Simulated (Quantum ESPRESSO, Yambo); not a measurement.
# Excitons of WS2 (2H monolayer) on ever denser meshes, part 2 of 4

How far does the k mesh set the exciton binding of WS2 (2H monolayer)?

Quantum ESPRESSO 7.5 and Yambo 5.3.0; PBE and many-body steps on it, plane waves. Known limits of the many-body steps: not at the basis limit; no spin-orbit coupling in some runs; bindings not settled in the k mesh.

So far. Step 4 (Screening and self-energy, 9×9×1 mesh, 109 bands …): The gap on the mesh goes from 1.81 eV to 2.86 eV, a correction of +1.05 eV. Step 5 (Empty states on the mesh, 9×9×1 mesh, 58 bands): On this mesh the gap is 1.555 eV.

## (7) Excitons

Light makes an electron and a hole together. The Bethe-Salpeter equation adds their screened attraction and their exchange, in a window of bands around the gap.

This step: Bethe-Salpeter equation on PBE with a scissors shift with spin-orbit coupling, plane waves, norm-conserving pseudopotentials.

bse2.in reads:

```
optics
bss
bse
em1s
dipoles
rim_cut
rim_w
RandQpts= 3000000
RandGvec= 100 RL
CUTGeo= "slab z"
RandGvecW= 9 RL
Chimod= "HARTREE"
BSKmod= "SEX"
BSEmod= "resonant"
BSSmod= "d"
BSENGexx= 20 Ry
BSENGBlk= 4 Ry
% BSEQptR
 1 | 1 |
%
% BSEBands
 23 | 32 |
%
% BEnRange
 0 | 5 | eV
%
% BDmRange
 0.05 | 0.05 | eV
%
BEnSteps= 101
% BLongDir
 1 | 0 | 0 |
%
% BndsRnXs
 9 | 58 |
%
NGsBlkXs= 4 Ry
% LongDrXs
 1 | 1 | 0 |
%
% KfnQP_E
 1.052 | 1.0 | 1.0 |
%
WRbsWF
FFTGvecs= 30 Ry
```

Launch:

```console
> OMP_NUM_THREADS=4 mpirun -n 4 yambo -F bse2.in -J bse2 -C bse2 > bse2.log
```

The program printed:

```text
 Yambo, version 5.3.0

 [02] CORE Variables Setup
 =========================

  [... cell, symmetries and grids as in the set-up ...]

  [02.05] Energies & Occupations
  ==============================

  [X] === General ===
  [X] Electronic Temperature                        :  0.000000  0.000000 [eV K]
  [X] Bosonic    Temperature                        :  0.000000  0.000000 [eV K]
  [X] Finite Temperature mode                       : no
  [X] El. density                                   :  0.18475E+24 [cm-3]
  [X] Fermi Level                                   :  0.871809 [eV]

  [X] === Gaps and Widths ===
  [X] Conduction Band Min                           :  1.555488 [eV]
  [X] Valence Band Max                              :  0.000000 [eV]
  [X] Filled Bands                                  :  26
  [X] Empty Bands                                   :   27   58
  [X] Direct Gap                                    :  1.555488 [eV]
  [X] Direct Gap localized at k                     :  12
  [X] Indirect Gap                                  :  1.555488 [eV]
  [X] Indirect Gap between kpts                     :  12  12
  [X] Last valence band width                       :  1.364377 [eV]
  [X] 1st conduction band width                     :  1.016012 [eV]

 [03] Transferred momenta grid and indexing
 ==========================================

 [BZ sampling] Q-grid is User defined and/or read from the database

 IBZ Q-points                                      :  12
 BZ  Q-points                                      :   81

 K/Q-points units:
 rlu = crystal or reduced units; cc = cartesian coordinates; iku = interal k-units

 Q [ 1]         [rlu]:  0.000000  0.000000  0.000000
 Q [ 2]         [rlu]: -0.48543E-17  0.11111       0.0000
 Q [ 3]         [rlu]: -0.97086E-17  0.22222       0.0000
 Q [ 4]         [rlu]: -0.14563E-16  0.33333       0.0000
 Q [ 5]         [rlu]: -0.19417E-16  0.44444       0.0000
 Q [ 6]         [rlu]:  0.111111  0.111111  0.000000
 Q [ 7]         [rlu]:  0.111111  0.222222  0.000000
 Q [ 8]         [rlu]:  0.111111  0.333333  0.000000
 Q [ 9]         [rlu]:  0.111111  0.444444  0.000000
 Q [10]         [rlu]:  0.222222  0.222222  0.000000
 Q [11]         [rlu]:  0.222222  0.333333  0.000000
 Q [12]         [rlu]:  0.333333  0.333333  0.000000

  [03.01] X + BSE indexes
  =======================

   [03.01.01] Sigma indexes
   ========================

 [04] Coloumb potential Random Integration (RIM)
 ===============================================

 Performing RIM of v_slab

  [04.01] RIM initialization
  ==========================

  * Diagonal components only detected *

  8 x (sBL volume)        :  0.025796 [a.u.]
  sBZ random points       :  3000000
  Points outside the sBZ  :  24000829
  RL volume               :  0.261184 [a.u.]
  Integrated volume       :  0.261175 [a.u.]

  [04.02] RIM integrals
  =====================

  Gamma point sphere radius             :  0.031430 [a.u.]
  Points outside the sphere             :  2398884
  [Int_sBZ(q=0) 1/q^2]*(Vol_sBZ)^(-1/3) =:  7.374425
                                 should be <:  7.795600

  Summary of Coulomb integrals for non-metallic bands |Q|[au] RIM/Bare

  Q [1] 0.100000E-4 0.945973 * Q [2] 0.133855 0.949814
  Q [6] 0.231844 1.008573 * Q [3] 0.267710 1.013377
  Q [7] 0.354148 1.014345 * Q [4] 0.401566 1.012860
  Q [10] 0.463688 1.010563 * Q [8] 0.482622 1.009960
  Q [5] 0.535421 1.008387 * Q [11] 0.583461 1.007140
  Q [9] 0.613402 1.006517 * Q [12] 0.695532 1.005079
  Non-periodic chartesian directions : none
  Optical renormalization            :  30.23562 [au]
  Polarizability dimension           : length

 [05] Coloumb potential CutOffslab
 =================================

 Cut directionsZ
 Slab Cutoff:Z
 Symmetry test passed : yes

 [06] External/Internal QP corrections
 =====================================

 [QP_apply] Action to be applied: USER defined scissor

  [06.01]  QP corrections report
  ==============================

  [K+QP] === General ===
[...]
[WR./bse2//ndb.em1s]------------------------------------------------------------
  Brillouin Zone Q/K grids (IBZ/BZ)                :   12   81   12   81
  RL vectors                                       :  2633 [WF]
  Coulomb cutoff potential                         : slab z
  Electronic Temperature                           :  0.000000 [K]
  Bosonic    Temperature                           :  0.000000 [K]
  Static diel. fun.  energies                      : Perdew, Burke & Ernzerhof(X)+Perdew, Burke & Ernzerhof(C)
  wavefunctions                                    : Perdew, Burke & Ernzerhof(X)+Perdew, Burke & Ernzerhof(C)
  Global Gauge                                     : length
  X matrix size                                    :  121
  X band range                                     :    9   58
  X e/h energy range                               : -1.000000 -1.000000 [eV]
  X Time ordering                                  : T
  X Hxc Kernel                                     : HARTREE
  X Drude frequency                                :  0.000000  0.000000
  X poles                                          :  100.0000 [o/o]
  RL vectors in the sum                            :  2633
  [r,Vnl] included                                 : yes
  Field direction                                  :  0.707107E-5  0.707107E-5   0.00000
  BZ energy Double Grid                            : no
  BZ energy DbGd points                            : 0
  BZ Q point size factor                           : -1.000000
  X Optical Averaged directions                    : none

 [09] Bethe Salpeter Equation driver
 ===================================

 [WARNING] Coulomb cutoff at q=0. Default/Suggested Lkind= bar

  [09.01] Bethe Salpeter Equation @q1
  ===================================

   [09.01.01] Transition pre-analysis @q1
   ======================================

   [09.01.02] Transition Groups build-up @q1
   =========================================

   [BSK] Transition groups (total):  24
   [BSK] Size (resonant):  1944
   [BSK]         (total):  1944
   [BSK] N. of matrices :  1

   [09.01.03] Loading Dipoles @q1
   ==============================

   [09.01.04] Independent Particles properties @q1
   ===============================================

   Optical renormalization       :  30.23562 [a.u.]
   Polarizability dimension      : length

   ==========================================================

   [BSE] Exchange components :  1501
   [BSE] Correlation components :   121   419

    [09.01.05.01] RIM-W interpolation
    =================================

    [WARNING] RIM-W works only for 2D semiconductors with slab cutoff
    Found compatible q grid: 2D
    q_min[ 1 ]:  0.11111      0.23790E-11   0.0000     [rlu]
     0.111111  0.055556  0.000000 [iku]
    q_min[ 2 ]:  0.48543E-17  0.11111       0.0000     [rlu]
    -0.80516E-11  0.11111       0.0000     [iku]
    G-vectors :   9
    G-vectors loaded:   63
    Number of interpolated frequencies:  1

    Evaluating coefficients q = 0

    [09.01.05.02] RIM-W integrals
    =============================

    8 x (sBL volume)        :  0.025796 [a.u.]
    sBZ random points       :  3000000
    Points outside the sBZ  :  24000829
    RL volume               :  0.261184 [a.u.]
    Integrated volume       :  0.261175 [a.u.]

    [09.01.05.03] RIM integrals
    ===========================

    Comparison between head Wc = W - v averages: < Wc > [au] RIM-W/RIM

     < -Wc [Q = 1] > 0.281671E-1 0.408796E-4 * < -Wc [Q = 2] > 0.005189 0.005069
     < -Wc [Q = 3] > 0.001067 0.001051 * < -Wc [Q = 4] > 0.380385E-3 0.376989E-3
     < -Wc [Q = 5] > 0.174470E-3 0.173411E-3 * < -Wc [Q = 6] > 0.001514 0.001486
     < -Wc [Q = 7] > 0.527818E-3 0.522469E-3 * < -Wc [Q = 8] > 0.232929E-3 0.231525E-3
     < -Wc [Q = 9] > 0.118556E-3 0.117949E-3 * < -Wc [Q = 10] > 0.260186E-3 0.258623E-3
     < -Wc [Q = 11] > 0.137668E-3 0.137069E-3 * < -Wc [Q = 12] > 0.819453E-4 0.816325E-4

    Comparison between head Wc = W - v averages: < Wc > [au] RIM-W/RIM

     < -Wc [G = 1,G`=0] > 0.281671E-1 0.408796E-4 * < -Wc [G = 2,G`=0] >-0.001397 0.000000
     < -Wc [G = 3,G`=0] >-0.001397 0.000000 * < -Wc [G = 4,G`=0] > 0.328184E-5  0.00000
     < -Wc [G = 5,G`=0] > 0.328184E-5  0.00000 * < -Wc [G = 6,G`=0] > 0.986216E-4  0.00000
     < -Wc [G = 7,G`=0] > 0.986216E-4  0.00000 * < -Wc [G = 8,G`=0] >-0.162616E-4  0.00000
     < -Wc [G = 9,G`=0] >-0.162616E-4  0.00000

    [09.01.05.04] Screened interaction header I/O
    =============================================

    [09.01.05.05] Main kernel loop
    ==============================

    [09.01.05.06] Wave-Function Phases
    ==================================

    [BSE] WF phases found       :  57.63889 [o/o]

   [09.01.06] BSE solver(s) @q1
   ============================

   [09.01.07] Diago Solver @q1
   ===========================

 [12] Game Over & Game summary
```

This step gave:

- transitions in the window: 1944
- direct gap of the transition levels: 2.607 eV
- lowest state: 1.866 eV
- first strong exciton (over a fiftieth of the strongest listed): 1.911 eV
- binding of the lowest state below the direct gap: 0.7415 eV

The lowest state lies at 1.866 eV, 0.742 eV under the direct gap.

Lines within 3 meV are set at the lowest of them, and the highest group, which the list may cut short, is left out. Lines of the exciton spectrum (strongest = 100):

| position (eV) | lines merged | strength, relative |
| --- | --- | --- |
| 1.866 | 2 | 0.0 |
| 1.911 | 2 | 78 |
| 2.304 | 2 | 50 |
| 2.324 | 2 | 0.0 |
| 2.641 | 1 | 0.0 |
| 2.651 | 1 | 0.0 |
| 2.705 | 2 | 0.0 |
| 2.712 | 2 | 0.0 |
| 2.725 | 2 | 100 |
| 2.768 | 2 | 0.0 |
| 2.785 | 1 | 0.0 |
| 2.797 | 2 | 0.0 |
| 2.800 | 2 | 13 |

The Im polarisability of the sheet has structure finer than the step of the table below, so its rows give means over 0.2 eV, whole bins alone (the curve runs from 0 to 5 eV). Peaks (eV: height): BSE 1.90: 13.3, 2.30: 9.62, 3.05: 39.5, 3.45: 21.2, 4.30: 14.5; no electron-hole interaction 2.65: 12.3, 3.05: 7.65, 3.80: 33.6, 4.10: 20.0, 4.30: 23.7.

Sheet polarisability (bohr); field along x; broadening 0.05 eV; transition window only. Limits: finite bands, cutoff and mesh; exciton not shown settled in the k mesh. The Im polarisability of the sheet by photon energy; means over each step:

| photon energy (eV) | BSE | no electron-hole interaction |
| --- | --- | --- |
| 0.2 | 0.0736 | 0.0423 |
| 0.4 | 0.0861 | 0.0474 |
| 0.6 | 0.103 | 0.0535 |
| 0.8 | 0.126 | 0.0610 |
| 1.0 | 0.159 | 0.0704 |
| 1.2 | 0.213 | 0.0825 |
| 1.4 | 0.318 | 0.0987 |
| 1.6 | 0.629 | 0.121 |
| 1.8 | 4.29 | 0.156 |
| 2.0 | 5.61 | 0.214 |
| 2.2 | 3.82 | 0.344 |
| 2.4 | 4.36 | 0.884 |
| 2.6 | 6.30 | 6.92 |
| 2.8 | 20.3 | 2.37 |
| 3.0 | 30.7 | 4.67 |
| 3.2 | 17.8 | 1.95 |
| 3.4 | 17.3 | 2.71 |
| 3.6 | 16.3 | 18.1 |
| 3.8 | 9.49 | 27.5 |
| 4.0 | 9.83 | 16.1 |
| 4.2 | 11.1 | 19.0 |
| 4.4 | 12.9 | 16.5 |
| 4.6 | 6.76 | 11.9 |
| 4.8 | 6.05 | 9.75 |

## (8) Empty states on the mesh, 12×12×1 mesh, 58 bands

This step: Quantum ESPRESSO 7.5; DFT, PBE with spin-orbit coupling, plane waves, norm-conserving pseudopotentials.

pw.in reads:

```
&control
  calculation = 'nscf'
  prefix = 'x'
  outdir = 'o'
  pseudo_dir = 'pseudo'
/
&system
  ibrav = 0
  nat = 3
  ntyp = 2
  ecutwfc = 62.0
  nbnd = 58
  force_symmorphic = .true.
  noncolin = .true.
  lspinorb = .true.
/
&electrons
  conv_thr = 1e-9
  electron_maxstep = 80
  diago_full_acc = .true.
  diago_thr_init = 5e-6
/
ATOMIC_SPECIES
  W 183.84 W.upf
  S 32.06 S.upf
CELL_PARAMETERS angstrom
  3.1869307851 0.0000000002 0.0000000000
  -1.5934653927 2.7599630198 0.0000000000
  0.0000000000 0.0000000000 16.0000000000
ATOMIC_POSITIONS crystal
  W 0.3333333333 0.6666666667 0.5000000000
  S 0.6666666667 0.3333333333 0.5982130861
  S 0.6666666667 0.3333333333 0.4017869139
K_POINTS automatic
  12 12 1 0 0 0
```

Launch:

```console
> OMP_NUM_THREADS=1 mpirun -n 16 pw.x -nk 4 -in pw.in > pw.out
```

The program printed:

```text
[banner, memory and clock lines left out]
Program PWSCF v.7.5 starts

     Atomic positions and unit cell read from directory:
     o/x.save/

     Message from routine setup:
     using ibrav=0 with symmetry is DISCOURAGED, use correct ibrav instead

     bravais-lattice index     =            0
     lattice parameter (alat)  =       6.0224  a.u.
     unit-cell volume          =     949.7132 (a.u.)^3
     number of atoms/cell      =            3
     number of atomic types    =            2
     number of electrons       =        26.00
[...]
13.3557  13.3558

          k =-0.0000 0.0962 0.0000 (  7843 PWs)   bands (ev):

[...]
13.4040  13.4040

          k =-0.0000 0.1925 0.0000 (  7875 PWs)   bands (ev):

[...]
8.3187   8.3187   9.7310   9.7310   9.8114   9.8114  10.4910  10.4910
    11.6566  11.6566  11.7588  11.7588  12.2377  12.2377  13.1978  13.1979
    13.4417  13.4418

          k =-0.0000 0.2887 0.0000 (  7885 PWs)   bands (ev):

     [... further k-points ...]

     highest occupied, lowest unoccupied level (ev):     0.8718    2.4273

     XML data file, pseudopotentials, collected wavefunctions
```

It took 13 s on 16 MPI ranks; peak memory 1.1 GiB.

Numbers from this step:

```
gap                                                           : 1.555 eV
k of the valence top                                          : 0.3333, 0.3333, 0
k of the conduction bottom                                    : 0.3333, 0.3333, 0
least direct gap                                              : 1.555 eV
k points computed                                             : 19
lowest point of the top converged band, above the valence top : 12.11 eV
```

On this mesh the gap is 1.555 eV.

## (9) Conversion and set-up

This step: Yambo 5.3.0; conversion and set-up on PBE with spin-orbit coupling, plane waves, norm-conserving pseudopotentials.

Launch:

```console
> (cd o/x.save; p2y > p2y.log; mv SAVE ../..); yambo > setup.log
```

The program printed:

```text
 Yambo, version 5.3.0

 [02] CORE Variables Setup
 =========================

  [02.01] Unit cells
  ==================

  Cell kind             :  HCP
  Atoms in the cell     :  W  S
  number of W  atoms    :  1
  number of S  atoms    :  2

  List of atomic masses
  Mass of W     :  183.8400
  Mass of S     :  32.06000

  List of atomic coordinates    : [cc]
  W1       : -0.49009E-09   3.4770       15.118      order 1
  S1       :   3.01121   1.73852  18.08734  order 2
  S2       :   3.01121   1.73852  12.14828  order 3

[...]
rlu = crystal or reduced units; cc = cartesian coordinates; iku = interal k-units

 Q [ 1]         [rlu]:  0.000000  0.000000  0.000000
 Q [ 2]         [rlu]: -0.36407E-17  0.83333E-01   0.0000
 Q [ 3]         [rlu]: -0.72815E-17  0.16667       0.0000
[...]
Q [ 8]         [rlu]:  0.083333  0.083333  0.000000
 Q [ 9]         [rlu]:  0.083333  0.166667  0.000000
 Q [10]         [rlu]:  0.083333  0.250000  0.000000
     [... 7 further rows ...]
 Q [18]         [rlu]:  0.250000  0.333333  0.000000
 Q [19]         [rlu]:  0.333333  0.333333  0.000000

  [03.01] X indexes
  =================

   [03.01.01] Sigma indexes
   ========================

 [06] Game Over & Game summary
```

(Part 2 of 4 ends here.)

[Paths, hosts, dates, memory and timing lines, banners, echoed tables and standing remarks are left out of the program output.]

[Logs are printed without paths, hosts, clocks, repeated set-up lines and the standing remarks that a program may print on its own settings, such as how far it seeks lower states.]

[Runs of the session that timed out or met a known fault of the program may be left out.]

[Hosts, paths, dates, database ids (printed as entryN), source tags and the programs' standing remarks are cut or masked in the printed files.]
